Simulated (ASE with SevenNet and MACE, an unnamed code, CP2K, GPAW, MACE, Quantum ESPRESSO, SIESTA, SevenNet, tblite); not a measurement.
**Machine-learned potentials on coherent Mg-rich inclusion in Li2O (96 atoms): settings against a plane-wave reference**

Aim: run coherent Mg-rich inclusion in Li2O (96 atoms) in machine-learned potentials and see how near its forces come to a plane-wave reference.

Program: ASE with SevenNet and MACE. Level of theory: the method is named at each step. Results are calculated unless marked as measured.

## (1) The structure

The cell holds 96 atoms: 32 O, 56 Li and 8 Mg. Its edges and angles: a = 9.220 Å, b = 9.220 Å, c = 9.220 Å, α = 90.0°, β = 90.0°, γ = 90.0°. It derives from Li2O (fluorite-type), repeated 2×2×2. Antifluorite-type Li2O (a = 4.61 Å), 2 x 2 x 2 conventional cells, Li replaced by Mg within 3.22 Å of the centre; not relaxed, displaced by a Gaussian of 0.02 Å. Then every atom was moved at random, 0.03 Å r.m.s. a Cartesian component. Nearest the centre at fractional (0.515, 0.517, 0.522): O85 at 0.33 Å, Mg86 at 1.65 Å, Mg42 at 1.87 Å, Mg69 at 1.88 Å, Mg84 at 1.97 Å, Mg23 at 2.08 Å, Mg53 at 2.15 Å, Mg32 at 2.16 Å.

The yardstick, on the same geometry:

```
method                 : Kohn-Sham DFT, PBE, SSSP efficiency 1.3.0 pseudopotentials, plane waves (Quantum ESPRESSO 7.5); sssp-pbe-1.3.0-efficiency, cutoffs 60/480 Ry, Γ point
r.m.s. force component : 0.7445 eV/Å
longest force          : 3.951 eV/Å
pressure               : 12.54 GPa
time                   : 1.9 min on 4 MPI ranks of Arm Neoverse V1, shared host
CPU time               : 7.6 min
```

## (2) SevenNet 0 potential

Method: machine-learned interatomic potential SevenNet 0, trained on PBE(+U) plane-wave data.

run.py

```python
import numpy as np
from ase.io import read
import mlip  # loads the published weights by name

atoms = read("structure.xyz")
atoms.calc = mlip.calc("7net-0")
energy = atoms.get_potential_energy()
forces = atoms.get_forces()
print(f"energy {energy:.6f} eV")
print("forces (eV/A)")
for i, (a, f) in enumerate(zip(atoms, forces)):
    print(f"{i:4d} {a.symbol:2s} {f[0]:10.5f} {f[1]:10.5f} {f[2]:10.5f}")
stress = -atoms.get_stress(voigt=False) * 160.21766
print("stress (GPa, compression positive)")
for row in stress:
    print(" ".join(f"{x:10.4f}" for x in row))
```

structure.xyz

```xyz
96
Lattice="9.22000 0.00000 0.00000 0.00000 9.22000 0.00000 0.00000 0.00000 9.22000" Properties=species:S:1:pos:R:3 pbc="T T T"
O 9.21834 0.04195 0.01116
Li 1.09773 1.18385 1.13738
Mg 3.50849 3.43427 3.48055
O 0.02831 2.30039 2.32630
Li 1.14872 3.57220 3.48691
Li 3.41527 1.14254 1.13139
O 2.27015 0.01512 2.29099
Li 3.49632 1.18394 3.44588
Li 1.19076 3.50369 1.17223
O 2.27172 2.30030 0.05477
Li 3.43703 3.47207 1.07422
Li 1.22506 1.17684 3.41647
O 0.00028 9.12273 4.67657
Li 1.16670 1.15351 5.77651
Li 3.43297 3.47880 7.98092
O 9.21410 2.25991 6.94377
Li 1.15471 3.40209 8.07985
Li 3.43233 1.13646 5.74314
O 2.29080 9.17777 6.93648
Li 3.48746 1.09976 8.04113
Li 1.17546 3.52222 5.76047
O 2.38687 2.28527 4.55182
Mg 3.42302 3.49576 5.80113
Li 1.16661 1.23456 8.08253
O 0.00129 4.57496 0.02489
Li 1.08741 5.80795 1.17933
Li 3.42163 8.10871 3.50332
O 9.16643 6.90855 2.26148
Li 1.10788 8.12402 3.44985
Li 3.38171 5.74277 1.12761
O 2.34640 4.53117 2.35184
Mg 3.46902 5.81487 3.42256
Li 1.15895 8.04307 1.08289
O 2.34584 6.92284 9.21862
Li 3.44146 8.04795 1.23262
Li 1.16559 5.73244 3.43666
O 9.18708 4.67076 4.61913
Li 1.14559 5.77172 5.75761
Li 3.45040 8.07405 8.03154
O 0.05716 6.87425 6.92330
Li 1.13563 8.03080 8.06390
Mg 3.44680 5.73945 5.74738
O 2.26683 4.58686 6.92689
Li 3.41702 5.75844 8.09092
Li 1.15379 8.02324 5.76379
O 2.29836 6.97484 4.59313
Li 3.53191 8.07617 5.72230
Li 1.12032 5.81072 8.08714
O 4.54408 0.00074 9.16486
Li 5.78066 1.09653 1.17786
Li 8.03228 3.50295 3.44570
O 4.68367 2.28269 2.28029
Mg 5.74249 3.44164 3.43795
Li 8.03366 1.13535 1.12281
O 6.89462 0.01789 2.28103
Li 8.09488 1.15508 3.42274
[... 36 atom lines left out ...]
Li 5.72627 7.96599 5.79265
O 6.96967 6.93040 4.65416
Li 8.05118 8.10945 5.71741
Li 5.72728 5.77910 8.10493
```

Command:

```
> OMP_NUM_THREADS=1 python run.py > output.txt
```

Output:

```text
energy -429.160492 eV
forces (eV/A)
   0 O    -0.15986   -0.28322   -0.17680
   1 Li    0.04541   -0.14397    0.06256
   2 Mg   -3.12758   -2.36852   -3.04323
   3 O    -0.26535    0.43908    0.26049
   4 Li   -0.87562   -0.47356    0.11595
   5 Li   -0.07997   -0.24715   -0.27541
   6 O     0.40150   -0.08870    0.32474
   7 Li    0.08674   -1.05938   -0.08136
   8 Li   -0.43766   -0.36872   -0.23138
   9 O     0.46008    0.45010   -0.39497
  10 Li    0.20277   -0.14134   -0.51452
  11 Li   -0.44258   -0.15292   -0.01791
  12 O    -0.02051    0.70618   -0.56360
  13 Li   -0.33113   -0.38911    0.11874
  14 Li    0.28419   -0.21823    1.32675
  15 O     0.08740    0.59981   -0.51551
  16 Li   -0.34004    0.09706    0.31942
  17 Li    0.22072   -0.81629    0.04849
  18 O     0.25220    0.27183   -0.41472
  19 Li   -0.30470   -0.04903    0.28056
  20 Li   -1.16035   -0.22237   -0.17470
  21 O    -0.49869    0.25810    0.37085
  22 Mg   -2.34670   -3.76431    2.64148
  23 Li   -0.04077   -0.56523    0.04811
[...]
88 Li    0.20032    0.18173    0.15954
  89 Li    0.99810   -0.23128    0.29933
  90 O     0.34670    0.33746    0.56601
  91 Li   -0.12551    0.28854    0.01377
  92 Li    0.21276    1.31456   -0.18116
  93 O    -0.77464   -0.15797   -0.41072
  94 Li    0.27209   -0.00364    0.34461
  95 Li    0.12141   -0.05937    0.60616
stress (GPa, compression positive)
   15.8024    -0.1384    -0.2376
   -0.1384    15.5690     0.0312
   -0.2376     0.0312    15.4177
```

Hardware: 1 thread of Arm Neoverse V1, shared host.

Banners, paths, timers and routine set-up lines are dropped from the logs unmarked, and long logs keep their key lines alone; longer cuts are marked.

Numbers from this run, and their distance from the reference:

* r.m.s. force component: 0.9308 eV/Å
* r.m.s. difference of force components: 314.4 meV/Å
* longest difference of force vectors: 1891 meV/Å
* force difference over r.m.s. force: 42.23 %
* slope of forces against the reference's: 1.192
* correlation of force components: 0.9537
* pressure: 15.6 GPa
* pressure difference: 3.054 GPa

Length of the force difference by element (eV/Å):

```
element  atoms  mean  most
     Li     56  0.19  0.42
     Mg      8   1.5   1.9
      O     32  0.38   1.2
```

Local excerpt of 9 atoms (numbers count through the whole input) about the centre named in the set-up; x, y, z are measured from there.

```
atom      x      y      z  distance (Å)  bonds     Fx     Fy  Fz (eV/Å)
 O85  -0.14  -0.16  -0.26          0.33      8   0.52  -0.76      -1.10
Mg86   0.94   1.01   0.91          1.65      4   3.61   2.92       2.99
Mg42  -1.30   0.97   0.93          1.87      4  -3.57   3.37       2.48
Mg69   0.99  -1.27   0.97          1.88      4   2.48  -3.38       2.45
Mg84   0.99   0.99  -1.39          1.97      4   3.28   3.01      -2.32
Mg23  -1.32  -1.27   0.99          2.08      4  -2.35  -3.76       2.64
Mg53   1.00  -1.32  -1.38          2.15      4   3.44  -2.79      -2.44
Mg32  -1.28   1.05  -1.39          2.16      4  -3.27   2.52      -2.25
 Mg3  -1.24  -1.33  -1.33          2.25      4  -3.13  -2.37      -3.04
```

Atoms are counted from 1 here, from 0 in the log.

Forces lie 42 % from the reference's.

The difference per atom is largest on Mg (1.5 eV/Å on average, against 0.38 on O).

## (3) SevenNet l3i5 potential

Method: machine-learned interatomic potential SevenNet l3i5, trained on PBE(+U) plane-wave data.

Changes to run.py since step 2:

```diff
@@ -5,3 +5,3 @@
 atoms = read("structure.xyz")
-atoms.calc = mlip.calc("7net-0")
+atoms.calc = mlip.calc("7net-l3i5")
 energy = atoms.get_potential_energy()
```

structure.xyz is that of step 2.

Output:

```text
energy -428.151154 eV
forces (eV/A)
   0 O    -0.11174   -0.25690   -0.17843
   1 Li    0.09467   -0.10083    0.09077
   2 Mg   -2.44543   -2.03275   -2.85315
   3 O    -0.19133    0.30571    0.04256
   4 Li   -0.90889   -0.52974   -0.02175
   5 Li    0.08493   -0.08814   -0.11478
   6 O     0.25812   -0.05297    0.15753
   7 Li   -0.02364   -1.35300   -0.16760
   8 Li   -0.26874   -0.23614   -0.07804
   9 O     0.28183    0.21465   -0.37146
  10 Li    0.10149   -0.15352   -0.57473
  11 Li   -0.35528   -0.03438    0.16419
  12 O    -0.06797    0.68904   -0.43657
  13 Li   -0.17780   -0.23494   -0.07951
  14 Li    0.12470   -0.22473    1.83778
  15 O     0.00449    0.42215   -0.33273
  16 Li   -0.17709    0.29577    0.19067
  17 Li    0.10479   -1.03677    0.12043
  18 O     0.15476    0.20362   -0.26876
  19 Li   -0.21485    0.07361    0.16843
  20 Li   -1.47047   -0.32092   -0.12243
  21 O    -0.30137    0.38931    0.55385
  22 Mg   -1.51422   -3.22456    1.44592
  23 Li    0.03510   -0.61635    0.00314
[...]
88 Li    0.08139    0.01985    0.02682
  89 Li    1.21507   -0.21029    0.42666
  90 O     0.22257    0.57075    0.41965
  91 Li   -0.29403    0.11754   -0.16342
  92 Li    0.31358    1.84399   -0.06977
  93 O    -0.90574   -0.53124   -0.40335
  94 Li    0.21052   -0.08542    0.21107
  95 Li    0.17035   -0.01547    0.78077
stress (GPa, compression positive)
   14.5873     0.0219    -0.1317
    0.0219    14.5689     0.0857
   -0.1317     0.0857    14.4622
```

Against the reference:

```yaml
r_m_s_force_component: 0.7926 eV/Å
r_m_s_difference_of_force_components: 251.5 meV/Å
longest_difference_of_force_vectors: 1275 meV/Å
force_difference_over_r_m_s_force: 33.78 %
slope_of_forces_against_the_reference_s: 1.01
correlation_of_force_components: 0.9484
pressure: 14.54 GPa
pressure_difference: 1.998 GPa
```

Against the first run (42 %), the force difference from the reference is 34 %.

## (4) MACE MP-0b2 small potential

Method: machine-learned interatomic potential MACE MP-0b2 small, trained on PBE(+U) plane-wave data.

Changes to run.py since step 3:

```diff
@@ -5,3 +5,3 @@
 atoms = read("structure.xyz")
-atoms.calc = mlip.calc("7net-l3i5")
+atoms.calc = mlip.calc("mace-mp-0b2-small")
 energy = atoms.get_potential_energy()
```

structure.xyz is that of step 3.

Output:

```text
energy -437.676402 eV
forces (eV/A)
   0 O    -0.15572   -0.36538   -0.18552
   1 Li    0.03645   -0.17440    0.02563
   2 Mg   -2.62212   -1.96418   -2.74681
   3 O    -0.31667    0.62820    0.38381
   4 Li   -1.01800   -0.70773   -0.08501
   5 Li   -0.04276   -0.14584   -0.17778
   6 O     0.66702   -0.19872    0.45998
   7 Li   -0.04516   -1.35800   -0.22263
   8 Li   -0.33081   -0.42761   -0.08604
   9 O     0.62395    0.64029   -0.56124
  10 Li    0.14691   -0.25020   -0.54557
  11 Li   -0.37643   -0.03507    0.02047
  12 O    -0.05125    0.85981   -0.62059
  13 Li   -0.29999   -0.37773    0.09554
  14 Li    0.05318   -0.36788    1.82510
  15 O     0.16953    0.79186   -0.73445
  16 Li   -0.25875    0.19185    0.23388
  17 Li    0.15450   -0.95565    0.15805
  18 O     0.43946    0.38686   -0.62039
  19 Li   -0.29478    0.05128    0.18022
  20 Li   -1.48373   -0.34418    0.00885
  21 O    -0.14828    0.67289    0.76292
  22 Mg   -1.49605   -2.99146    1.33165
  23 Li   -0.08373   -0.71856    0.09837
[...]
88 Li    0.17676    0.10699    0.06988
  89 Li    1.05886   -0.19053    0.40781
  90 O    -0.03881    0.65130    0.30983
  91 Li   -0.23644    0.30350   -0.11333
  92 Li    0.41382    1.82256   -0.00028
  93 O    -1.39550   -0.67880   -0.50320
  94 Li    0.16405   -0.16498    0.30263
  95 Li    0.16965    0.04411    0.76025
stress (GPa, compression positive)
   11.8280    -0.0135    -0.0065
   -0.0135    11.4698    -0.0235
   -0.0065    -0.0235    11.3005
```

Against the reference:

* r.m.s. force component: 0.8184 eV/Å
* r.m.s. difference of force components: 317.2 meV/Å
* longest difference of force vectors: 1540 meV/Å
* force difference over r.m.s. force: 42.6 %
* slope of forces against the reference's: 1.013
* correlation of force components: 0.9219
* pressure: 11.53 GPa
* pressure difference: -1.009 GPa

Against the first run (42 %), the force difference from the reference is 43 %.

## (5) All runs compared

Differences are against the plane-wave reference, forces as r.m.s. over components; share is that over the reference's r.m.s. force, slope the least-squares factor from reference forces to these. Total energies of different programs have different zeros and aren't compared.

```
                        run  Δ force, r.m.s. (meV/Å)  share (%)  slope  Δ pressure (GPa)  cores  CPU time  memory (GiB)
                  reference                        -          -      -                 -      4   7.6 min           2.2
       SevenNet 0 potential                      314       42.2  1.192              3.05      1         -             -
    SevenNet l3i5 potential                      252       33.8  1.010              2.00      1         -             -
MACE MP-0b2 small potential                      317       42.6  1.013             -1.01      1         -             -
```

CPU time is summed over cores on a shared host, where runs went side by side, so it is rough. Memory under MPI is the largest rank's times the ranks.

## (6) Summary of results

- nearest in forces: SevenNet l3i5 potential, 34 %

What this shows: Machine-learned potentials differ by 34 % (SevenNet l3i5 potential) to 43 % (MACE MP-0b2 small potential); they were trained on other programs' data. The reference's pressure holds the uncorrected Pulay stress of its 60 Ry basis, so small pressure differences, and their order, may be the reference's own error. Machine-learned potentials mimic data converged in k, so the reference's own k-point error enters their differences. The reference's pressure of 13 GPa says that the cell would expand at this level of theory. The electronic-structure runs sample only Γ, in a cell whose shortest periodic width is 9 Å.

[Also dropped from logs without a mark: logging warnings of Python, and SIESTA's first energy breakdown and zero terms.]

[Logs are printed without paths, hosts, clocks, repeated set-up lines and the standing remarks that a program may print on its own settings, such as how far it seeks lower states.]

[Hosts, paths, dates, database ids (printed as entryN), source tags and the programs' standing remarks are cut or masked in the printed files.]
